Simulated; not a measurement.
**Electron–phonon scattering in Pb-Tl-Tl-Tl-Pb stack of (111) layers**

The plan: relax Pb-Tl-Tl-Tl-Pb stack of (111) layers, check its phonons, and, if the lattice is stable, compute its Eliashberg function and ρ(T).

Program: an electronic-structure code. Level of theory: DFT PBE, scalar-relativistic, plane waves, PAW; PAW set soft_1. Results are calculated unless marked as measured.

## (1) The structure

The cell holds 5 atoms: 2 Pb and 3 Tl. Its edges and angles: a = 3.436 Å, b = 3.436 Å, c = 22.221 Å, α = 90.0°, β = 90.0°, γ = 120.0°. Vacuum lies along c.

Coordinates:

```cif
data_structure
_symmetry_space_group_name_H-M 'P 1'
_symmetry_Int_Tables_number 1
_cell_length_a 3.4358
_cell_length_b 3.4358
_cell_length_c 22.2214
_cell_angle_alpha 90.000
_cell_angle_beta 90.000
_cell_angle_gamma 120.000
_cell_volume 227.18
loop_
_atom_site_label
_atom_site_type_symbol
_atom_site_fract_x
_atom_site_fract_y
_atom_site_fract_z
_atom_site_occupancy
Pb1 Pb 0.00000 0.00000 0.24751 1
Tl2 Tl 0.33333 0.66667 0.37375 1
Tl3 Tl 0.66667 0.33333 0.50000 1
Tl4 Tl 0.00000 0.00000 0.62625 1
Pb5 Pb 0.33333 0.66667 0.75249 1
```

## (2) Relaxing cell and atoms

The structure is brought to rest under this functional.

File input.yaml:

```yaml
crystal:
  lattice:
    - [3.43582, 0.0, 0.0]
    - [-1.71791, 2.97551, 0.0]
    - [0.0, 0.0, 22.22135]
  atoms:
    - { symbol: Pb, position: [0.0, 0.0, 0.2475097] }
    - { symbol: Tl, position: [0.33333333, 0.66666667, 0.37375485] }
    - { symbol: Tl, position: [0.66666667, 0.33333333, 0.5] }
    - { symbol: Tl, position: [0.0, 0.0, 0.62624515] }
    - { symbol: Pb, position: [0.33333333, 0.66666667, 0.7524903] }
  periodic: [true, true, false]
kpoints:
  mp_grid: { grid: [9, 9, 1] }
hamiltonian:
  xc: pbe
  pseudopotentials: { kind: paw, paw: { folder: soft_1 } }
scf:
  occupations: { method: gaussian, width: 0.1 }
output:
  forces: true
  stress: true
  eigenvalues: true
relax:
  adjacent_minimum: "off"
  f_tol: 0.005
  max_steps: 80
  cell: { stress_2d_tol: 0.02 }
```

Launch:

```sh
> dft run input.yaml --threads 4 --pin off --max-ram 12288MiB --backend cpu --events-out ev --progress --plain --runs-dir out
```

Numbers of over 12 decimals in the logs are rounded to 6 here.

Log:

```text
Warning: crystal.periodic: the lattice vector that does not repeat stood 0.000° off the slab's normal, 22.221 Å along it as the deck builds it. The run solves the slab on a vector along the normal, 46.243 Å long, with every atom where it was (on the deck's vector they left 11.00 Å outside them, and the widest stretch free of ions among them is 2.81 Å). A fractional position that the run reports is one of the run's ce [...]
crystal.periodic: the lattice vector that does not repeat stood 0.000° off the slab's normal, 22.221 Å along it as the deck builds it. The run solves the slab on a vector along the normal, 46.243 Å long, with every atom where it was (on the deck's vector they left 11.00 Å outside them, and the widest stretch free of ions among them is 2.81 Å). A fractional position that the run reports is one of the run's cell, which [...]
Engine: dft, aarch64-unknown-linux-gnu
Pseudopotentials: kind: paw
Pseudopotential: Pb, paw, valence charge 14, recommended cutoff 420 eV (normal), soft_1/Pb.paw
Pseudopotential: Tl, paw, valence charge 13, recommended cutoff 420 eV (normal), soft_1/Tl.paw
Functional definition: PBE
  parameter kappa = 0.804
  parameter beta = 0.066725
  exchange = pbe_x(kappa = kappa, mu = beta*pi^2/3)
  correlation = pbe_c(beta = beta)
Crystal: 5 atoms, lattice volume = 472.754 Å³
Basis set: ecut = 420 eV, 9191 PW (Γ), exchange–correlation on 48×48×640 points (8 copies of the dense FFT grid, shifted against one another)
Bands: 41, of which v1, the nominal top of the filled ones, is band 34 counted from 1 (33 counted from 0)
Symmetry: 12 space group operations
Space group: P-3m1 (ITA 164), of the structure as read, at distance tolerance 7.8e-5 Å
k-points: 12 of 81
Non-local potential: Pb, projectors of the file, l = 0: 2, l = 1: 2, l = 2: 2, l = 3: 1
Non-local potential: Tl, projectors of the file, l = 0: 2, l = 1: 2, l = 2: 2, l = 3: 1
PAW form: soft (Blöchl's): semilocal exchange-correlation on the pseudo side does not see the compensation charge
PAW one-centre angular grid: Pb, 590 points (default); XC on 64 Gauss nodes
PAW one-centre angular grid: Tl, 590 points (default); XC on 64 Gauss nodes
Initial density: superposition of atomic densities (neutral atoms: chi_scale 0, normalization atom)
Initial wavefunctions: pseudopotential atomic-orbital guess
Functional: x = pbe(κ = 0.804, μ = 0.219515), c = pbe(β = 0.066725)
iter 1 solved again at ethr=2.64e-3 eV; its pass at ethr=3.10e-3 eV (dr2=1.77e0 eV) is discarded
SCF iter   1: F=—  HF=-58156.271223 eV  |F-HF|=—  |Δ(HF+E_count)|=         —  Δρ=6.84e-3  dr2=1.82e0  ethr=2.64e-3  ⟨swp⟩=1.0  Hψ=3556  notcnv=0
preconditioner: auto → LDOS  [metal: Δε(μ)=0.026 eV  Ē_g=13.887 eV  σ=0.100 eV  W_gap=0.14  n_scr=28 (ndim 8)  ℏωp=14.0 eV  f_vac=0.656  D(μ)=3.66/eV (n_scr^D=16)  β→1.0]
SCF iter   2: F=—  HF=-58156.122997 eV  |F-HF|=—  |Δ(HF+E_count)|=   1.48e-1  Δρ=5.35e-3  dr2=2.39e-1  ethr=2.64e-3  ⟨swp⟩=2.7  Hψ=928  notcnv=0  defer=3
SCF iter   3: F=—  HF=-58156.093098 eV  |F-HF|=—  |Δ(HF+E_count)|=   2.99e-2  Δρ=3.35e-3  dr2=7.78e-2  ethr=3.57e-4  ⟨swp⟩=3.2  Hψ=1245  notcnv=0  defer=16
SCF iter   4: F=—  HF=-58156.069550 eV  |F-HF|=—  |Δ(HF+E_count)|=   2.35e-2  Δρ=5.92e-4  dr2=4.63e-3  ethr=1.16e-4  ⟨swp⟩=2.3  Hψ=924  notcnv=0  defer=20
SCF iter   5: F=—  HF=-58156.068663 eV  |F-HF|=—  |Δ(HF+E_count)|=   8.87e-4  Δρ=2.00e-4  dr2=3.53e-4  ethr=6.91e-6  ⟨swp⟩=3.0  Hψ=959  notcnv=0  defer=20
SCF iter   6: F=—  HF=-58156.068698 eV  |F-HF|=—  |Δ(HF+E_count)|=   3.46e-5  Δρ=8.15e-5  dr2=3.98e-5  ethr=5.26e-7  ⟨swp⟩=3.2  Hψ=959  notcnv=0  defer=20
SCF iter   7: F=—  HF=-58156.068620 eV  |F-HF|=—  |Δ(HF+E_count)|=   7.74e-5  Δρ=2.67e-5  dr2=5.17e-6  ethr=5.95e-8  ⟨swp⟩=2.8  Hψ=953  notcnv=0  defer=20
SCF iter   8: F=—  HF=-58156.068622 eV  |F-HF|=—  |Δ(HF+E_count)|=   1.65e-6  Δρ=1.19e-5  dr2=1.00e-6  ethr=7.72e-9  ⟨swp⟩=3.1  Hψ=1180  notcnv=0  defer=20
iter 9 did not close the SCF: its close was put off until two iterations running show no level that it waits for move by more than its bar (scf_convergence_deferred on its scf_iter line)
SCF iter   9: F=-58156.068622 eV  HF=-58156.068622 eV  |F-HF|=1.47e-9  |Δ(HF+E_count)|=   1.13e-7  Δρ=2.56e-6  dr2=3.84e-8  ethr=1.49e-10  ⟨swp⟩=17.4  Hψ=3788  notcnv=0
iter 10 did not close the SCF: its close was put off until two iterations running show no level that it waits for move by more than its bar (scf_convergence_deferred on its scf_iter line)
SCF iter  10: F=-58156.068622 eV  HF=-58156.068622 eV  |F-HF|=4.06e-9  |Δ(HF+E_count)|=   1.18e-8  Δρ=7.75e-7  dr2=3.27e-9  ethr=5.73e-11  ⟨swp⟩=5.4  Hψ=1996  notcnv=0
SCF iter  11: F=-58156.068622 eV  HF=-58156.068622 eV  |F-HF|=2.38e-9  |Δ(HF+E_count)|=   2.74e-9  Δρ=2.16e-7  dr2=4.58e-10  ethr=4.89e-12  ⟨swp⟩=3.8  Hψ=1890  notcnv=0
SCF 1 converged in 11 iterations: F = -58156.068622 eV  dr2 = 4.58e-10
  greatest PAW one-centre occupation: 0.978 electrons in one spin orbital (limit 2), on the Pb atom at site 4 (counted from 0), in its partial waves of l = 2
relax step   1: F+E_penalty+E_count = -58156.06862181 eV  Δ(F+E_penalty+E_count) = +0.000e0 eV  max|allowed force component| = 2.581e-1 eV/Å  Δτ_max = 0.0000 Å  P = +1.935 N/m  Ω = 472.754 Å³  fix = [c, alpha, beta]  reactions: c +0.000 N/m  (11 SCF iters, dr2 threshold 1.00e-7 eV, accepted)
Crystal: 5 atoms, lattice volume = 478.345 Å³
Basis set: ecut = 420 eV, 9245 PW (Γ), exchange–correlation on 48×48×640 points (8 copies of the dense FFT grid, shifted against one another)
Initial density: handed on by an earlier stage of this run
Initial wavefunctions: those handed on with the density
iter 1 solved again at ethr=6.72e-5 eV; its pass at ethr=3.10e-3 eV (dr2=4.50e-2 eV) is discarded
SCF iter   1: F=—  HF=-58156.145292 eV  |F-HF|=—  |Δ(HF+E_count)|=         —  Δρ=1.74e-3  dr2=4.04e-2  ethr=6.72e-5  ⟨swp⟩=3.1  Hψ=3662  notcnv=0
preconditioner: auto → LDOS  [metal: Δε(μ)=0.056 eV  Ē_g=13.878 eV  σ=0.100 eV  W_gap=0.30  n_scr=28 (ndim 8)  ℏωp=13.9 eV  f_vac=0.652  D(μ)=2.21/eV (n_scr^D=12)  β→1.0]
SCF iter   2: F=—  HF=-58156.143677 eV  |F-HF|=—  |Δ(HF+E_count)|=   1.62e-3  Δρ=6.37e-4  dr2=3.55e-3  ethr=6.03e-5  ⟨swp⟩=2.6  Hψ=790  notcnv=0
SCF iter   3: F=—  HF=-58156.143481 eV  |F-HF|=—  |Δ(HF+E_count)|=   1.96e-4  Δρ=4.21e-4  dr2=1.43e-3  ethr=5.30e-6  ⟨swp⟩=3.2  Hψ=1142  notcnv=0
SCF iter   4: F=—  HF=-58156.143100 eV  |F-HF|=—  |Δ(HF+E_count)|=   3.80e-4  Δρ=5.84e-5  dr2=4.44e-5  ethr=2.14e-6  ⟨swp⟩=2.2  Hψ=811  notcnv=0
[...]
iter 1 solved again at ethr=3.75e-5 eV; its pass at ethr=3.10e-3 eV (dr2=2.51e-2 eV) is discarded
SCF iter   1: F=—  HF=-58156.158152 eV  |F-HF|=—  |Δ(HF+E_count)|=         —  Δρ=1.13e-3  dr2=2.37e-2  ethr=3.75e-5  ⟨swp⟩=3.4  Hψ=3175  notcnv=0
preconditioner: auto → LDOS  [metal: Δε(μ)=0.031 eV  Ē_g=13.852 eV  σ=0.100 eV  W_gap=0.17  n_scr=28 (ndim 8)  ℏωp=13.9 eV  f_vac=0.647  D(μ)=2.11/eV (n_scr^D=12)  β→1.0]
SCF iter   2: F=—  HF=-58156.156611 eV  |F-HF|=—  |Δ(HF+E_count)|=   1.54e-3  Δρ=2.71e-4  dr2=5.11e-4  ethr=3.54e-5  ⟨swp⟩=1.7  Hψ=701  notcnv=0
SCF iter   3: F=—  HF=-58156.156707 eV  |F-HF|=—  |Δ(HF+E_count)|=   9.60e-5  Δρ=9.17e-5  dr2=1.70e-4  ethr=7.62e-7  ⟨swp⟩=3.1  Hψ=1088  notcnv=0
SCF iter   4: F=—  HF=-58156.156641 eV  |F-HF|=—  |Δ(HF+E_count)|=   6.60e-5  Δρ=4.37e-5  dr2=3.15e-5  ethr=2.54e-7  ⟨swp⟩=3.0  Hψ=1002  notcnv=0
SCF iter   5: F=—  HF=-58156.156639 eV  |F-HF|=—  |Δ(HF+E_count)|=   2.33e-6  Δρ=1.28e-5  dr2=1.24e-6  ethr=4.70e-8  ⟨swp⟩=2.8  Hψ=950  notcnv=0
SCF iter   6: F=-58156.156639 eV  HF=-58156.156639 eV  |F-HF|=1.35e-8  |Δ(HF+E_count)|=   3.16e-7  Δρ=4.44e-6  dr2=1.50e-7  ethr=4.14e-10  ⟨swp⟩=17.2  Hψ=3148  notcnv=0
SCF 3 converged in 6 iterations: F = -58156.156639 eV  dr2 = 1.50e-7
relax step   3: F+E_penalty+E_count = -58156.15663917 eV  Δ(F+E_penalty+E_count) = -1.360e-2 eV  max|allowed force component| = 1.710e-2 eV/Å  Δτ_max = 0.1148 Å  P = -0.169 N/m  Ω = 477.489 Å³  energy of the carried Pulay correction = -2.000e-4 eV  fix = [c, alpha, beta]  reactions: c -0.000 N/m  (6 SCF iters, dr2 threshold 2.78e-7 eV, accepted)
[...]
relax step   4: F+E_penalty+E_count = -58156.15784843 eV  Δ(F+E_penalty+E_count) = -1.209e-3 eV  max|allowed force component| = 3.419e-3 eV/Å  Δτ_max = 0.0355 Å  P = -0.036 N/m  Ω = 475.838 Å³  energy of the carried Pulay correction = -1.307e-4 eV  fix = [c, alpha, beta]  reactions: c -0.000 N/m  (7 SCF iters, dr2 threshold 1.83e-8 eV, accepted)
[...]
relax step   5: F+E_penalty+E_count = -58156.15787881 eV  Δ(F+E_penalty+E_count) = -3.039e-5 eV  max|allowed force component| = 2.300e-3 eV/Å  Δτ_max = 0.0048 Å  P = -0.001 N/m  Ω = 475.509 Å³  energy of the carried Pulay correction = -1.168e-4 eV  fix = [c, alpha, beta]  reactions: c -0.000 N/m  (7 SCF iters, dr2 threshold 7.11e-10 eV, accepted)
Initial wavefunctions: pseudopotential atomic-orbital guess (no wavefunctions were taken with the density)
iter 1 solved again at ethr=2.38e-6 eV; its pass at ethr=3.10e-3 eV (dr2=1.59e-3 eV) is discarded
SCF iter   1: F=—  HF=-58156.157999 eV  |F-HF|=—  |Δ(HF+E_count)|=         —  Δρ=7.94e-6  dr2=5.49e-8  ethr=2.38e-6  ⟨swp⟩=4.5  Hψ=4714  notcnv=0
eigensolver tolerance schedule: the retry pair's looser diagonalisation over-reported the residual by 29026.88 of it (diagonalisation noise at an unbounded share of the residual, at the tolerance the schedule requests for it); recorded, not acted on — ethr = c·dr2/N_el stays at c = 1.0e-1
preconditioner: auto → LDOS  [metal: Δε(μ)=0.019 eV  Ē_g=13.858 eV  σ=0.100 eV  W_gap=0.11  n_scr=28 (ndim 8)  ℏωp=13.9 eV  f_vac=0.646  D(μ)=2.03/eV (n_scr^D=12)  β→1.0]
SCF iter   2: F=—  HF=-58156.157999 eV  |F-HF|=—  |Δ(HF+E_count)|=   6.24e-8  Δρ=3.13e-6  dr2=6.74e-8  ethr=8.20e-11  ⟨swp⟩=6.3  Hψ=2326  notcnv=0
SCF iter   3: F=—  HF=-58156.157999 eV  |F-HF|=—  |Δ(HF+E_count)|=   1.03e-8  Δρ=8.41e-7  dr2=3.26e-9  ethr=8.20e-11  ⟨swp⟩=2.3  Hψ=913  notcnv=0
SCF iter   4: F=—  HF=-58156.157999 eV  |F-HF|=—  |Δ(HF+E_count)|=   2.44e-7  Δρ=4.72e-7  dr2=1.50e-9  ethr=4.86e-12  ⟨swp⟩=3.4  Hψ=1274  notcnv=0
SCF iter   5: F=—  HF=-58156.157999 eV  |F-HF|=—  |Δ(HF+E_count)|=   2.46e-7  Δρ=1.25e-7  dr2=1.05e-10  ethr=2.23e-12  ⟨swp⟩=3.5  Hψ=1078  notcnv=0
SCF iter   6: F=—  HF=-58156.157999 eV  |F-HF|=—  |Δ(HF+E_count)|=   4.98e-9  Δρ=2.30e-8  dr2=2.35e-12  ethr=1.00e-12  ⟨swp⟩=1.6  Hψ=662  notcnv=0
SCF iter   7: F=-58156.157999 eV  HF=-58156.157999 eV  |F-HF|=1.60e-10  |Δ(HF+E_count)|=  6.55e-11  Δρ=1.66e-8  dr2=1.55e-12  ethr=1.00e-12  ⟨swp⟩=13.9  Hψ=3519  notcnv=0
SCF 6 converged in 7 iterations: F = -58156.157999 eV  dr2 = 1.55e-12
relax step   6: F+E_penalty+E_count = -58156.15799936 eV  Δ(F+E_penalty+E_count) = -1.205e-4 eV  max|allowed force component| = 2.300e-3 eV/Å  Δτ_max = 0.0000 Å  P = -0.000 N/m  Ω = 475.509 Å³  fix = [c, alpha, beta]  reactions: c -0.000 N/m  stress off target by 1.90e-4 N/m on what of the cell is left free  SCF on the basis re-selected at this cell (its energy is not comparable with the rows above)  (7 SCF iters)
basis re-selected at this cell: Δ(F+E_penalty+E_count) = -1.205e-4 eV, ΔP = +0.000 N/m vs the last step (what re-selecting the basis moved, of the pressure what is left beyond the Pulay correction that the steps carried, after the strain that the cell walked since its last selection, with what the two solves' SCF thresholds leave and, on support functions, any second-order correction that the steps lacked; it is no m [...]
SCF converged after 7 iterations
Free energy (F): -58156.157999 eV
Harris-Foulkes:  -58156.157999 eV  (|F-HF|=1.60e-10)
Internal energy: -58156.147830 eV  (E = F + TS)
E sigma→0 (E₀):  -58156.152914 eV
Entropy (-TS):   -0.010170 eV (-2.034 meV/atom)
Fermi energy:    -3.852315 eV
--- Per-component energies (eV) ---
  E_band       = -1016.462731
  E_kinetic    = 1383.228455
  E_local      = -264733.408378  (includes V_loc(G=0)·N_el)
  E_nonlocal   = 1555.102589
  E_hartree    = 131340.552942
  E_xc         = -968.403119
  E_vxc        = -644.265736  (∫ρ·V_xc dr)
  E_paw        = -51341.431426  (= ΣΔE_a)
  E_vpaw       = -1258.225473  (= ΣTr[D̂ρ^β])
  E_aug_tail   = -0.000144  (compensation charges beyond the density's cutoff)
  E_ewald      = 124608.211251
  E_smearing   = -0.010170  (= −TS)
  E_closure    = -0.000000  (closes the sum)
  Σ components = -58156.157999   (vs F -58156.157999, Δ=0.00e0)
--- Forces (eV/Å), atoms counted from 1 ---
  atom   1  Pb    -0.00000000    -0.00000000     0.00166775
  atom   2  Tl    -0.00000000     0.00000000    -0.00229975
  atom   3  Tl     0.00000000    -0.00000000     0.00000000
  atom   4  Tl     0.00000000    -0.00000000     0.00229975
  atom   5  Pb     0.00000000     0.00000000    -0.00166775
  max |Σ_I F_I| component: 3.47e-18 eV/Å
--- 2D stress c σ (N/m, compression-positive) ---
       -0.000190      -0.000000       0.000000
       -0.000000      -0.000190      -0.000000
        0.000000      -0.000000      -0.000000
  P = ½ c Tr σ = -0.0002 N/m
--- Band table (eV; the first three rows and the last of 12) ---
  k-point 0: bands = [... 30 lower, -6.6173, -5.5563, -3.5129, -1.4669 (-1.4670°), -0.4301 (-0.4437°), 0.0689 (-0.0402°), 0.8091, 1.2422, ... 3 higher]
  k-point 1: bands = [... 30 lower, -6.3523, -5.3341, -3.3189, -1.2970 (-1.2971°), -0.2338 (-0.2466°), 0.2485 (0.1531°), 0.9437, 1.1403, ... 3 higher]
  k-point 2: bands = [... 30 lower, -5.5981, -4.7026, -2.9126, -2.1353, -1.8444, -0.7488 (-0.7489°), -0.3402 (-0.3404°), 0.3164 (0.3116°), ... 3 higher]
  k-point 11: bands = [... 30 lower, -5.4185, -5.3454, -5.1540, -5.1540, -4.2322, -4.2322, -3.6482, -3.1115, ... 3 higher]
  ° read free of the cell's end (the report's vacuum.weakly_bound_levels)
--- Relaxed structure (5 steps of the walk, 5 accepted, 1 SCFs on fresh bases) ---
  F+E_penalty+E_count = -58156.15799936 eV   max|allowed force component| = 2.300e-3 eV/Å   (the final SCF, on the basis selected at the relaxed cell)
  cell:  # Å, volume = 475.5095 Å³
    - [3.445821, 0, 0]
    - [-1.722910, 2.984168, 0]
    - [0, 0, 46.242701]
  atoms:
    - { symbol: Pb, position: [-2.9605948040227403e-18, 4.2373512124449036e-17, 0.111385] }
    - { symbol: Tl, position: [0.333333, 0.666667, 0.175015] }
    - { symbol: Tl, position: [0.666667, 0.333333, 0.240269] }
    - { symbol: Tl, position: [-2.960594804022734e-18, 4.237351212444905e-17, 0.305522] }
    - { symbol: Pb, position: [0.333333, 0.666667, 0.369152] }
```

The job ended after 34 s (4 threads of Arm Neoverse V1, shared host; peak memory 0.97 GiB).

The steps of the relaxation:

```tsv
step	energy less that of the first step (eV)	largest force component (eV/Å)	volume (Å³)
1	0.0000	0.2581	472.75
2	-0.0744	0.0666	478.35
3	-0.0880	0.0171	477.49
4	-0.0892	0.0034	475.84
5	-0.0893	0.0023	475.51
6*	-0.0894	0.0023	475.51
```

Relaxation steps marked * repeat the geometry before them on a plane-wave basis chosen anew for their cell, so energy and pressure can jump there.

The run keeps the 12 symmetry operations that it works with, so distortions that break them were not tested.

```tsv
cell as run	before	after	change
a (Å)	3.436	3.446	+0.3 %
b (Å)	3.436	3.446	+0.3 %
```

The atoms that moved most (Å, along periodic axes as changes of fractional coordinates times the final cell, across vacuum about the mean position):

```tsv
atom	dx	dy	dz	length
Pb5	0.000	0.000	0.349	0.349
Pb1	0.000	0.000	-0.349	0.349
Tl2	0.000	0.000	-0.212	0.212
Tl4	0.000	0.000	0.212	0.212
```

Final coordinates:

```xyz
5
Lattice="3.4458 0.0000 0.0000 -1.7229 2.9842 0.0000 0.0000 0.0000 46.2427" Properties=species:S:1:pos:R:3
Pb    0.0000    0.0000    5.1508
Tl    0.0000    1.9894    8.0932
Tl    1.7229    0.9947   11.1107
Tl    0.0000    0.0000   14.1282
Pb    0.0000    1.9894   17.0706
```

This step gave:

* metallic on mesh: yes
* gap on the k-mesh: 0 eV

The relaxation ends with a largest force component of 0.0023 eV/Å.

## (3) Relaxing tightly for phonons

Phonons are second derivatives about the minimum, so the remaining forces must be small: the thresholds are tightened.

input.yaml, the sections that differ from step 2:

```yaml
crystal:
  lattice:
    - [3.4458207594, 0.0, 0.0]
    - [-1.7229103797, 2.9841683145, 0.0]
    - [0.0, 0.0, 46.2427013116]
  atoms:
    - { symbol: Pb, position: [0.0, 0.0, 0.1113853754] }
    - { symbol: Tl, position: [0.3333333333, 0.6666666667, 0.1750154544] }
    - { symbol: Tl, position: [0.6666666667, 0.3333333333, 0.2402687275] }
    - { symbol: Tl, position: [0.0, 0.0, 0.3055220006] }
    - { symbol: Pb, position: [0.3333333333, 0.6666666667, 0.3691520796] }
  periodic: [true, true, false]
scf:
  occupations: { method: methfessel_paxton, width: 0.2 }
relax:
  adjacent_minimum: "off"
  f_tol: 0.001
  max_steps: 60
  cell: { stress_2d_tol: 0.002 }
# kpoints, hamiltonian, output: as in step 2
```

Log:

```text
[the first part of the log is left out]
  E_smearing   = 0.016238  (= −TS)
  E_closure    = -0.000000  (closes the sum)
  Σ components = -58156.151761   (vs F -58156.151761, Δ=0.00e0)
--- Forces (eV/Å), atoms counted from 1 ---
  atom   1  Pb     0.00000000     0.00000000    -0.00001881
  atom   2  Tl     0.00000000    -0.00000000    -0.00006058
  atom   3  Tl     0.00000000     0.00000000     0.00000000
  atom   4  Tl     0.00000000     0.00000000     0.00006058
  atom   5  Pb    -0.00000000    -0.00000000     0.00001881
[...]
--- Relaxed structure (3 steps of the walk, 3 accepted, 1 SCFs on fresh bases) ---
[...]
cell:  # Å, volume = 489.1052 Å³
    - [3.443115, 0.0, 0]
    - [-1.721557, 2.981825, 0]
    - [0, 0, 47.639657]
  atoms:
    - { symbol: Pb, position: [-1.482221889312094e-17, -4.278207691324549e-17, 0.108054] }
    - { symbol: Tl, position: [0.333333, 0.666667, 0.169903] }
    - { symbol: Tl, position: [0.666667, 0.333333, 0.233223] }
    - { symbol: Tl, position: [-1.480889450270185e-17, -4.275542813240731e-17, 0.296543] }
    - { symbol: Pb, position: [0.333333, 0.666667, 0.358392] }
[key lines of the parts left out:]
P = ½ c Tr σ = 0.0003 N/m
```

Run time: 24 s. Hardware: 4 threads; peak memory 0.97 GiB.

Step by step:

```tsv
step	energy less that of the first step (eV)	largest force component (eV/Å)	volume (Å³)
1	0.0000	0.0068	489.87
2	-0.0001	0.0007	489.34
3	-0.0001	0.0001	489.11
4	-0.0001	0.0001	489.11
```

The log counts 1 steps on a newly chosen plane-wave basis, not all of them marked here; energy and pressure can jump at such steps.

```tsv
cell as run	before	after	change
a (Å)	3.446	3.443	-0.1 %
b (Å)	3.446	3.443	-0.1 %
```

Final coordinates:

```xyz
5
Lattice="3.4431 0.0000 0.0000 -1.7216 2.9818 0.0000 0.0000 0.0000 47.6397" Properties=species:S:1:pos:R:3
Pb    0.0000    0.0000    5.1477
Tl    0.0000    1.9879    8.0941
Tl    1.7216    0.9939   11.1107
Tl    0.0000    0.0000   14.1272
Pb    0.0000    1.9879   17.0737
```

(Continued in part 2 of 3.)

[Logs are printed without paths, hosts, clocks, repeated set-up lines and the standing remarks that a program may print on its own settings, such as how far it seeks lower states.]

[Hosts, paths, dates, database ids (printed as entryN), source tags and the programs' standing remarks are cut or masked in the printed files.]
